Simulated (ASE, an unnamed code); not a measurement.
## Ge/Sn superlattice along [111] (48 atoms): cost and accuracy of settings

Aim: see how far forces, energy and pressure of Ge/Sn superlattice along [111] (48 atoms) move when the settings change, and what each change costs. A setting counts as converged where the r.m.s. difference of forces stays under 1 % of the r.m.s. force.

Main program and level: unnamed code; Kohn-Sham DFT, PBE, PAW (set soft_2), plane waves.

### 1. The structure

The cell holds 48 atoms: 18 Ge and 30 Sn. Cell: a = 4.001 Å, b = 4.001 Å, c = 91.375 Å, α = 90.0°, β = 90.0°, γ = 120.0°. It derives from Ge and Sn. Diamond-structure lattice with in-plane constant 5.658 Å; 3 periods of Ge and 5 of Sn along [111], 1 x 1 in-plane cells; the two parts stretched along z by 1.0 and 1.2648; not relaxed, displaced by a Gaussian of 0.02 Å. Regions: Ge, 18 atoms (18 Ge); Sn, 30 atoms (30 Sn).

What the set-up can't give: The cell is under 6 Å thick along two periodic directions, so every atom has periodic images of itself close by, which move with it. The host structure and its lattice constant were typed by rule, without a check against the phase diagram.

### 2. Plane-wave single point

This run is the reference for what follows, at a cutoff of 420 eV.

input.yaml

```yaml
crystal:
  lattice:
    - [4.00081, 0.0, 0.0]
    - [-2.00041, 3.4648, 0.0]
    - [0.0, 0.0, 91.37467]
  atoms:
    - { symbol: Ge, position: [0.99973, 0.00274, 0.00024] }
    - { symbol: Ge, position: [0.99284, 0.99971, 0.02689] }
    - { symbol: Ge, position: [0.33129, 0.66748, 0.0358] }
    - { symbol: Ge, position: [0.32905, 0.66247, 0.06259] }
    - { symbol: Ge, position: [0.65784, 0.32645, 0.07134] }
    - { symbol: Ge, position: [0.66196, 0.33418, 0.09839] }
    - { symbol: Ge, position: [0.00526, 0.00437, 0.10749] }
    - { symbol: Ge, position: [0.00353, 0.00597, 0.13408] }
    - { symbol: Ge, position: [0.34022, 0.66557, 0.14281] }
    - { symbol: Ge, position: [0.33786, 0.6709, 0.16975] }
    - { symbol: Ge, position: [0.66595, 0.33675, 0.17879] }
    - { symbol: Ge, position: [0.67286, 0.32961, 0.20562] }
    - { symbol: Ge, position: [0.99972, 0.00117, 0.21439] }
    - { symbol: Ge, position: [0.99855, 0.00175, 0.24092] }
    - { symbol: Ge, position: [0.3397, 0.66874, 0.25023] }
    - { symbol: Ge, position: [0.33014, 0.66711, 0.27712] }
    - { symbol: Ge, position: [0.65644, 0.33498, 0.28632] }
    - { symbol: Ge, position: [0.6669, 0.33307, 0.3133] }
    - { symbol: Sn, position: [0.99305, 0.99233, 0.32175] }
    - { symbol: Sn, position: [0.00275, 0.00641, 0.35544] }
    - { symbol: Sn, position: [0.33212, 0.66095, 0.36673] }
    - { symbol: Sn, position: [0.33013, 0.65553, 0.40133] }
    - { symbol: Sn, position: [0.66823, 0.33234, 0.41235] }
    - { symbol: Sn, position: [0.66772, 0.33249, 0.446] }
    - { symbol: Sn, position: [0.00161, 0.99285, 0.45707] }
    - { symbol: Sn, position: [0.00721, 0.0073, 0.49131] }
    - { symbol: Sn, position: [0.321, 0.65849, 0.50257] }
    - { symbol: Sn, position: [0.33279, 0.66565, 0.53665] }
    - { symbol: Sn, position: [0.66213, 0.33064, 0.5475] }
    - { symbol: Sn, position: [0.66815, 0.33335, 0.58173] }
    - { symbol: Sn, position: [0.99961, 0.99964, 0.59362] }
    - { symbol: Sn, position: [0.99709, 0.9953, 0.62722] }
    - { symbol: Sn, position: [0.33287, 0.66798, 0.63819] }
    - { symbol: Sn, position: [0.33208, 0.66054, 0.67205] }
    - { symbol: Sn, position: [0.66817, 0.32463, 0.68335] }
    - { symbol: Sn, position: [0.6697, 0.33274, 0.71764] }
    - { symbol: Sn, position: [7.0e-05, 0.99226, 0.72872] }
    - { symbol: Sn, position: [0.99001, 0.99768, 0.76257] }
    - { symbol: Sn, position: [0.33454, 0.66698, 0.77362] }
    - { symbol: Sn, position: [0.32969, 0.66192, 0.80749] }
    - { symbol: Sn, position: [0.67438, 0.33033, 0.81939] }
    - { symbol: Sn, position: [0.66661, 0.33415, 0.85301] }
    - { symbol: Sn, position: [0.98821, 0.99113, 0.86431] }
    - { symbol: Sn, position: [0.98817, 0.00189, 0.89841] }
    - { symbol: Sn, position: [0.33292, 0.66666, 0.90954] }
    - { symbol: Sn, position: [0.33265, 0.66397, 0.94332] }
    - { symbol: Sn, position: [0.67066, 0.34427, 0.95445] }
    - { symbol: Sn, position: [0.65898, 0.34032, 0.98892] }
kpoints:
  mp_grid: { grid: [4, 4, 1] }
hamiltonian:
  xc: pbe
scf:
  occupations: { method: gaussian, width: 0.05 }
output:
  forces: true
  stress: true
  populations: true
  dos:
    method: { smearing: { sigma: 0.1 } }
    de: 0.1
    projected:
      site_lists:
        Ge: [0, 1, 2, 3, 4, 5, 6, 7, 8, 9, 10, 11, 12, 13, 14, 15, 16, 17]
        Sn: [18, 19, 20, 21, 22, 23, 24, 25, 26, 27, 28, 29, 30, 31, 32, 33, 34, 35, 36, 37, 38, 39, 40, 41, 42, 43, 44, 45, 46, 47]
  eigenvalues: true
  write_density: true
  write_potential: true
  volumetric_format: npy
  elf: true
```

Command:

```bash
dft run input.yaml --threads 4 --pin off --max-ram 8192MiB --backend cpu --events-out ev --progress --plain --runs-dir out
```

Numbers of over 12 decimals in the logs are rounded to 6 here.

What it wrote:

```text
Engine: dft, aarch64-unknown-linux-gnu
Pseudopotentials: kind: paw
Pseudopotential: Ge, paw, valence charge 14, recommended cutoff 420 eV (normal), Ge.paw
Pseudopotential: Sn, paw, valence charge 14, recommended cutoff 420 eV (normal), Sn.paw
Functional definition: PBE
  parameter kappa = 0.804
  parameter beta = 0.066725
  exchange = pbe_x(kappa = kappa, mu = beta*pi^2/3)
  correlation = pbe_c(beta = beta)
Crystal: 48 atoms, lattice volume = 1266.636 Å³
Basis set: ecut = 420 eV, 24917 PW (Γ), exchange–correlation on 54×54×1250 points (8 copies of the dense FFT grid, shifted against one another)
Bands: 404, of which v1, the nominal top of the filled ones, is band 336 counted from 1 (335 counted from 0)
Symmetry: 1 space group operations
Space group: P1 (ITA 1), of the structure as read, at distance tolerance 1.1e-4 Å
k-points: 10 of 16 (time reversal used)
Non-local potential: Ge, projectors of the file, l = 0: 2, l = 1: 2, l = 2: 3, l = 3: 1
Non-local potential: Sn, projectors of the file, l = 0: 2, l = 1: 2, l = 2: 2, l = 3: 2
PAW form: soft (Blöchl's): semilocal exchange-correlation on the pseudo side does not see the compensation charge
PAW one-centre angular grid: Ge, 590 points (default); XC on 64 Gauss nodes
PAW one-centre angular grid: Sn, 590 points (default); XC on 64 Gauss nodes
Initial density: superposition of atomic densities (neutral atoms: chi_scale 0, normalization atom), corrected by the library's trained network
Initial wavefunctions: pseudopotential atomic-orbital guess
Functional: x = pbe(κ = 0.804, μ = 0.219515), c = pbe(β = 0.066725)
SCF iter   1: F=—  HF=-258008.463927 eV  |F-HF|=—  |Δ(HF+E_count)|=         —  Δρ=2.12e-3  dr2=1.45e1  ethr=1.77e-3  ⟨swp⟩=5.6  Hψ=16376  notcnv=0  defer=389
preconditioner: auto → LDOS  [metal: Δε(μ)=0.007 eV  Ē_g=20.949 eV  σ=0.050 eV  W_gap=0.08  n_scr=364 (ndim 8)  ℏωp=27.0 eV  f_vac=0.050  D(μ)=9.61/eV (n_scr^D=34)  β→1.0]
SCF iter   2: F=—  HF=-258008.523023 eV  |F-HF|=—  |Δ(HF+E_count)|=   5.91e-2  Δρ=2.42e-3  dr2=3.57e1  ethr=1.77e-3  ⟨swp⟩=1.0  Hψ=4650  notcnv=0  defer=408  recentre
SCF iter   3: F=—  HF=-258008.396767 eV  |F-HF|=—  |Δ(HF+E_count)|=   1.26e-1  Δρ=1.03e-3  dr2=2.75e0  ethr=1.77e-3  ⟨swp⟩=2.0  Hψ=7711  notcnv=0  defer=396
SCF iter   4: F=—  HF=-258008.383597 eV  |F-HF|=—  |Δ(HF+E_count)|=   1.32e-2  Δρ=3.52e-4  dr2=5.70e-2  ethr=4.09e-4  ⟨swp⟩=1.5  Hψ=3581  notcnv=0  defer=448
SCF iter   5: F=—  HF=-258008.382888 eV  |F-HF|=—  |Δ(HF+E_count)|=   7.09e-4  Δρ=1.27e-4  dr2=1.62e-2  ethr=8.49e-6  ⟨swp⟩=1.2  Hψ=3576  notcnv=0  defer=456
SCF iter   6: F=—  HF=-258008.382784 eV  |F-HF|=—  |Δ(HF+E_count)|=   1.04e-4  Δρ=7.85e-5  dr2=5.79e-3  ethr=2.41e-6  ⟨swp⟩=1.0  Hψ=3453  notcnv=0  defer=456
SCF iter   7: F=—  HF=-258008.382721 eV  |F-HF|=—  |Δ(HF+E_count)|=   6.30e-5  Δρ=2.25e-5  dr2=3.23e-4  ethr=8.61e-7  ⟨swp⟩=1.0  Hψ=3453  notcnv=0  defer=456
SCF iter   8: F=—  HF=-258008.382709 eV  |F-HF|=—  |Δ(HF+E_count)|=   1.21e-5  Δρ=8.13e-6  dr2=3.57e-5  ethr=4.80e-8  ⟨swp⟩=1.7  Hψ=3481  notcnv=0  defer=456
SCF iter   9: F=—  HF=-258008.382461 eV  |F-HF|=—  |Δ(HF+E_count)|=   2.48e-4  Δρ=3.52e-6  dr2=1.64e-6  ethr=5.32e-9  ⟨swp⟩=2.0  Hψ=4986  notcnv=0  defer=493
SCF iter  10: F=—  HF=-258008.382461 eV  |F-HF|=—  |Δ(HF+E_count)|=   4.55e-8  Δρ=1.35e-6  dr2=2.90e-7  ethr=2.44e-10  ⟨swp⟩=2.0  Hψ=6803  notcnv=0  defer=493
SCF iter  11: F=-258008.382461 eV  HF=-258008.382461 eV  |F-HF|=5.04e-8  |Δ(HF+E_count)|=   2.71e-9  Δρ=5.60e-7  dr2=5.74e-8  ethr=1.49e-11  ⟨swp⟩=18.9  Hψ=35051  notcnv=0
SCF 1 converged in 11 iterations: F = -258008.382461 eV  dr2 = 5.74e-8
  greatest PAW one-centre occupation: 0.998 electrons in one spin orbital (limit 2), on the Ge atom at site 17 (counted from 0), in its partial waves of l = 2
SCF converged after 11 iterations
Free energy (F): -258008.382461 eV
Harris-Foulkes:  -258008.382461 eV  (|F-HF|=5.04e-8)
Internal energy: -258008.364407 eV  (E = F + TS)
E sigma→0 (E₀):  -258008.373434 eV
Entropy (-TS):   -0.018055 eV (-0.376 meV/atom)
Fermi energy:    9.726152 eV
--- Per-component energies (eV) ---
  E_band       = -5520.230185
  E_kinetic    = 7745.227200
  E_local      = -204721.330337  (includes V_loc(G=0)·N_el)
  E_nonlocal   = 6590.463560
  E_hartree    = 102671.042620
  E_xc         = -12870.850249
  E_vxc        = -4095.373790  (∫ρ·V_xc dr)
  E_paw        = -160503.162777  (= ΣΔE_a)
  E_vpaw       = -16381.275120  (= ΣTr[D̂ρ^β])
  E_aug_tail   = 0.006094  (compensation charges beyond the density's cutoff)
  E_ewald      = 3080.239482
  E_smearing   = -0.018055  (= −TS)
  E_closure    = 0.000000  (closes the sum)
  Σ components = -258008.382461   (vs F -258008.382461, Δ=0.00e0)
--- Forces (eV/Å), atoms counted from 1 ---
  atom   1  Ge    -0.30265208     0.10273190     0.43371325
  atom   2  Ge     0.17146288     0.05761706     0.01479247
  atom   3  Ge    -0.16663903    -0.05601030     0.03075542
  atom   4  Ge    -0.15537301    -0.09955959    -0.03426679
  atom   5  Ge     0.15473166     0.12289430     0.23517319
  atom   6  Ge     0.35213590     0.12701632    -0.02738434
  atom   7  Ge    -0.36230467    -0.13219814    -0.29300961
  atom   8  Ge     0.30100722    -0.28701767     0.09006570
  atom   9  Ge    -0.29757688     0.28525628     0.16008340
  atom  10  Ge    -0.19909241    -0.03647438     0.03764949
  atom  11  Ge     0.22892655     0.01332773    -0.10996483
  atom  12  Ge    -0.43518766     0.21217225    -0.07537932
  atom  13  Ge     0.40837802    -0.20480120    -0.13253235
  atom  14  Ge     0.34343118     0.01782564     0.45420529
[...]
atom  47  Sn     0.14240815    -0.65350370     3.61623432
  atom  48  Sn     0.31719986    -0.10336624    -1.35594276
  max |Σ_I F_I| component: 7.10e-5 eV/Å
--- Stress (GPa, compression-positive) ---
       22.451837       0.246632      -0.162058
        0.246632      23.031087       0.212922
       -0.162058       0.212922       4.444507
  P = ⅓ Tr σ = 16.6425 GPa (166.425 kbar)
--- Band table (eV; the first three rows and the last of 10) ---
  k-point 0: bands = ["-15.2458", "-15.2390", "-15.2330", "-15.2235", [... 388 levels ...], "13.3828", "13.3902", "13.4157", "13.4242", "13.4383", "13.4444", "13.4771", "13.4854", "13.4979", "13.5203", "13.5326", "13.5648"]
[...]
--- Löwdin populations: 48 sites ---
  site symbol       q [e]
     0     Ge     14.2026
     1     Ge     13.9765
     2     Ge     13.9770
[...]
47     Sn     13.7598
  spilling = 0.002097 (of n_electrons = 672.000000)
```

Elapsed: 6.6 min, on 4 threads of Arm Neoverse V2, shared host; peak memory 5 GiB; 25 min of CPU time.

The column dr2 measures how far the density is from self-consistency, as an energy; F and HF (Harris–Foulkes) agree once it is small.

The program notes that it cut back its work space to fit the memory limit.

Numbers from this run:

```yaml
free_energy: -258008.3825 eV
free_energy_per_atom: -5375.1746 eV/atom
scf_cycles: 11
pressure: 16.64 GPa
r_m_s_force_component: 1.54 eV/Å
longest_force: 3.678 eV/Å
fermi_energy: 9.726 eV
levels_partly_filled_by_over_2_per_cent: 17
spilling_of_the_projection: 0.002097
```

The r.m.s. force component of 1.5 eV/Å and the pressure of 17 GPa set the scale for the differences below.

### 3. Cutoff 500 eV

The basis is enlarged, to see how much basis error the reference still holds. It goes from 420 to 500 eV.

input.yaml: that of step 2 with these lines changed.

```diff
@@ -25,5 +25,3 @@
   eigenvalues: true
-  write_density: true
-  write_potential: true
-  volumetric_format: npy
-  elf: true
+basis:
+  ecutwfc: "500 eV"
```

What it wrote:

```text
[...]
Crystal: 48 atoms, lattice volume = 1266.636 Å³
Basis set: ecut = 500 eV, 32379 PW (Γ), exchange–correlation on 60×60×1350 points (8 copies of the dense FFT grid, shifted against one another)
Bands: 404, of which v1, the nominal top of the filled ones, is band 336 counted from 1 (335 counted from 0)
Symmetry: 1 space group operations
[...]
k-points: 10 of 16 (time reversal used)
[...]
SCF iter   1: F=—  HF=-258008.517140 eV  |F-HF|=—  |Δ(HF+E_count)|=         —  Δρ=2.11e-3  dr2=1.45e1  ethr=1.77e-3  ⟨swp⟩=6.0  Hψ=16706  notcnv=0  defer=327
[...]
SCF iter  10: F=—  HF=-258008.434552 eV  |F-HF|=—  |Δ(HF+E_count)|=   7.19e-8  Δρ=1.45e-6  dr2=3.02e-7  ethr=2.48e-10  ⟨swp⟩=2.0  Hψ=6802  notcnv=0  defer=508
SCF iter  11: F=-258008.434552 eV  HF=-258008.434552 eV  |F-HF|=5.03e-8  |Δ(HF+E_count)|=   3.03e-9  Δρ=5.74e-7  dr2=5.71e-8  ethr=1.49e-11  ⟨swp⟩=13.8  Hψ=22742  notcnv=0
SCF 1 converged in 11 iterations: F = -258008.434552 eV  dr2 = 5.71e-8
[...]
SCF converged after 11 iterations
Free energy (F): -258008.434552 eV
[...]
Internal energy: -258008.416494 eV  (E = F + TS)
E sigma→0 (E₀):  -258008.425523 eV
Entropy (-TS):   -0.018058 eV (-0.376 meV/atom)
Fermi energy:    9.725885 eV
[...]
Σ components = -258008.434552   (vs F -258008.434552, Δ=0.00e0)
--- Forces (eV/Å), atoms counted from 1 ---
  atom   1  Ge    -0.30266725     0.10275672     0.43307518
  atom   2  Ge     0.17143730     0.05761039     0.01480537
  atom   3  Ge    -0.16662247    -0.05600640     0.03076264
  atom   4  Ge    -0.15537808    -0.09956207    -0.03425617
[...]
atom  48  Sn     0.31721437    -0.10338750    -1.35558948
  max |Σ_I F_I| component: 6.92e-5 eV/Å
--- Stress (GPa, compression-positive) ---
       22.445534       0.246618      -0.162023
        0.246618      23.024703       0.212905
       -0.162023       0.212905       4.442544
  P = ⅓ Tr σ = 16.6376 GPa (166.376 kbar)
--- Band table (eV; the first three rows and the last of 10) ---
[...]
--- Löwdin populations: 48 sites ---
  site symbol       q [e]
     0     Ge     14.2027
     1     Ge     13.9765
     2     Ge     13.9770
[...]
47     Sn     13.7598
  spilling = 0.002098 (of n_electrons = 672.000000)
```

The job ended after 9.8 min (4 threads; peak memory 6 GiB; 35 min of CPU time).

Forces differ from the reference by 0.36 meV/Å r.m.s., 0.023 % of their size, well within a tolerance of 1 %; the energy by -1.1 meV/atom. It took 9.8 min and 11 cycles; the reference's time can't be set against it, since the two runs asked for unlike analyses.

### 4. Cutoff 200 eV

A lower cutoff means fewer plane waves; the question is what that does to the forces. It goes from 420 to 200 eV.

input.yaml: that of step 3 with these lines changed.

```diff
@@ -16,3 +16,3 @@
   stress: true
-  populations: true
+  populations: intrinsic
   dos:
@@ -26,2 +26,2 @@
 basis:
-  ecutwfc: "500 eV"
+  ecutwfc: "200 eV"
```

What it wrote:

```text
Warning: basis.ecutwfc = 200 eV is below the records' recommended 420 eV, and the density's cutoff is lower with it unless basis.ecutrho_ratio is high enough to keep the records' density cutoff: compare with a run at a higher cutoff
[...]
Crystal: 48 atoms, lattice volume = 1266.636 Å³
Basis set: ecut = 200 eV, 8113 PW (Γ), exchange–correlation on 40×40×864 points (8 copies of the dense FFT grid, shifted against one another)
Bands: 404, of which v1, the nominal top of the filled ones, is band 336 counted from 1 (335 counted from 0)
Symmetry: 1 space group operations
[...]
k-points: 10 of 16 (time reversal used)
[...]
SCF iter   1: F=—  HF=-257739.096755 eV  |F-HF|=—  |Δ(HF+E_count)|=         —  Δρ=5.00e-2  dr2=1.93e1  ethr=1.77e-3  ⟨swp⟩=5.3  Hψ=13854  notcnv=0  defer=305
[...]
SCF iter  11: F=-257699.327763 eV  HF=-257699.327764 eV  |F-HF|=6.51e-8  |Δ(HF+E_count)|=   2.51e-8  Δρ=1.12e-6  dr2=8.43e-8  ethr=1.49e-11  ⟨swp⟩=11.2  Hψ=22534  notcnv=0
SCF 1 converged in 11 iterations: F = -257699.327763 eV  dr2 = 8.43e-8
[...]
SCF converged after 11 iterations
Free energy (F): -257699.327763 eV
[...]
Internal energy: -257699.307225 eV  (E = F + TS)
E sigma→0 (E₀):  -257699.317494 eV
Entropy (-TS):   -0.020539 eV (-0.428 meV/atom)
Fermi energy:    9.718534 eV
[...]
--- Forces (eV/Å), atoms counted from 1 ---
  atom   1  Ge    -0.25146406     0.09473177     0.83087853
  atom   2  Ge     0.18266912     0.05258429    -0.15863893
  atom   3  Ge    -0.18473715    -0.03582209     0.13491993
  atom   4  Ge    -0.12634264    -0.11326888    -0.07866208
  atom   5  Ge     0.13018877     0.10579958     0.20221040
  atom   6  Ge     0.32486210     0.14291707    -0.01690718
  atom   7  Ge    -0.34328506    -0.13137395    -0.24370769
  atom   8  Ge     0.27343741    -0.26808937     0.05610667
  atom   9  Ge    -0.25438878     0.25776703     0.16050102
  atom  10  Ge    -0.17147049    -0.01274555     0.02032990
  atom  11  Ge     0.16947674     0.00971542    -0.08254299
  atom  12  Ge    -0.39795073     0.20748612    -0.11820289
  atom  13  Ge     0.39513558    -0.22028515    -0.06439157
  atom  14  Ge     0.30404679     0.03747229     0.32746907
[...]
atom  47  Sn     0.18521472    -0.67994286     3.81554091
  atom  48  Sn     0.25934091    -0.09236689    -1.26139294
  max |Σ_I F_I| component: 5.44e-6 eV/Å
--- Stress (GPa, compression-positive) ---
       22.048249       0.239669      -0.122936
        0.239669      22.671304       0.203762
       -0.122936       0.203762       5.530679
  P = ⅓ Tr σ = 16.7501 GPa (167.501 kbar)
--- Band table (eV; the first three rows and the last of 10) ---
[...]
--- intrinsic populations: 48 sites ---
  site symbol       q [e]
     0     Ge     14.2605
     1     Ge     13.9999
     2     Ge     13.9967
[...]
47     Sn     13.7479
  spilling = 0.000000 (of n_electrons = 672.000000)
```

Wall time 2.8 min (4 threads); peak memory 4 GiB.

The program notes that the cutoff lies under the one recommended for these potentials.

Forces differ from the reference by 152 meV/Å r.m.s., 9.9 % of their size, far over a tolerance of 1 %; the energy by +6439 meV/atom and the pressure by +0.11 GPa. The setting is coarser than the default on purpose.

(Continued in part 2 of 2.)

[Logs are printed without paths, hosts, clocks, repeated set-up lines and the standing remarks that a program may print on its own settings, such as how far it seeks lower states.]

[Hosts, paths, dates, database ids (printed as entryN), source tags and the programs' standing remarks are cut or masked in the printed files.]
